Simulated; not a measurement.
# Calculated records

```
! title: Phonons of AgBMo in the AlB2 type
! method: DFT LDA, scalar-relativistic, plane waves, PAW; PAW set soft_1
! program: unnamed code
! settings of one run: cutoff 420 eV, 6×6×8 k-mesh, Methfessel-Paxton occupations, smearing width 0.2 eV, 3×3×2 q-mesh, PAW set soft 1
! cost: 7 runs, 3.9 min in all on 4 threads of Intel Xeon Platinum 8488C (Sapphire Rapids), shared host (the runs of this entry)
! notes: The structure was built from a prototype and need not be the compound’s stable phase. The program’s warnings: phonon interpolation lacks quadrupole term and vibrations at or below zero. The structure is a hand-built model. The structure was built by hand as an ordered model, and its stability against other phases was not tested.
! phonon run of the rows without a label of their own: LDA, q 3×3×2, k 6×6×8
! softest mode on the q mesh: -176 cm⁻¹ at q = (0, 0, 0)
! highest frequency, solved or plainly interpolated: 567 cm⁻¹
CELL_PARAMETERS angstrom
3.69830 0.00000 0.00000
-1.84915 3.20282 0.00000
0.00000 0.00000 3.20677
ATOMIC_POSITIONS crystal
Mo 0.00000 0.00000 0.00000
B 0.33333 0.66667 0.50000
Ag 0.66667 0.33333 0.50000
```

[Logs are printed without paths, hosts, clocks, repeated set-up lines and the standing remarks that a program may print on its own settings, such as how far it seeks lower states.]

[Hosts, paths, dates, database ids (printed as entryN), source tags and the programs' standing remarks are cut or masked in the printed files.]
